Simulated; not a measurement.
# Calculated records

```
! title: 2H-TiCl2 monolayer in a perpendicular field
! method: plane-wave DFT, PBE-D3(BJ), built-in PAW (and 1 further level or step)
! program: unnamed code
! settings of one run: cutoff 420 eV, 18×18×1 k-mesh, smearing width 0.02585 eV, 1 layers, stack 2H-TiCl2 monolayer
! cost: 4 runs, 1.8 min in all on 2 threads of Arm Neoverse N1, shared host (the runs of this entry)
! notes: The program’s warnings: xc potential rough in thin density. Semilocal functionals give gaps that are too small, and excitons are not included.
! gap without field: 0.917 eV
! ionisation energy, upper face: 4.21 eV
! electron affinity, upper face: 3.29 eV
! equivalent conductor thickness, atoms held: 4.65 Å
CELL_PARAMETERS angstrom
3.23842 0.00000 0.00000
-1.61921 2.80455 0.00000
0.00000 0.00000 21.17153
ATOMIC_POSITIONS crystal
Cl 0.33333 0.66667 0.42510
Ti 0.00000 0.00000 0.50000
Cl 0.33333 0.66667 0.57490
```

[Logs are printed without paths, hosts, clocks, repeated set-up lines and the standing remarks that a program may print on its own settings, such as how far it seeks lower states.]

[Hosts, paths, dates, database ids (printed as entryN), source tags and the programs' standing remarks are cut or masked in the printed files.]

[Maps of the electrostatic potential energy from the program leave out the sawtooth potential of an applied field or a dipole correction, so their vacuum need not be flat; planar profiles and work functions include it.]
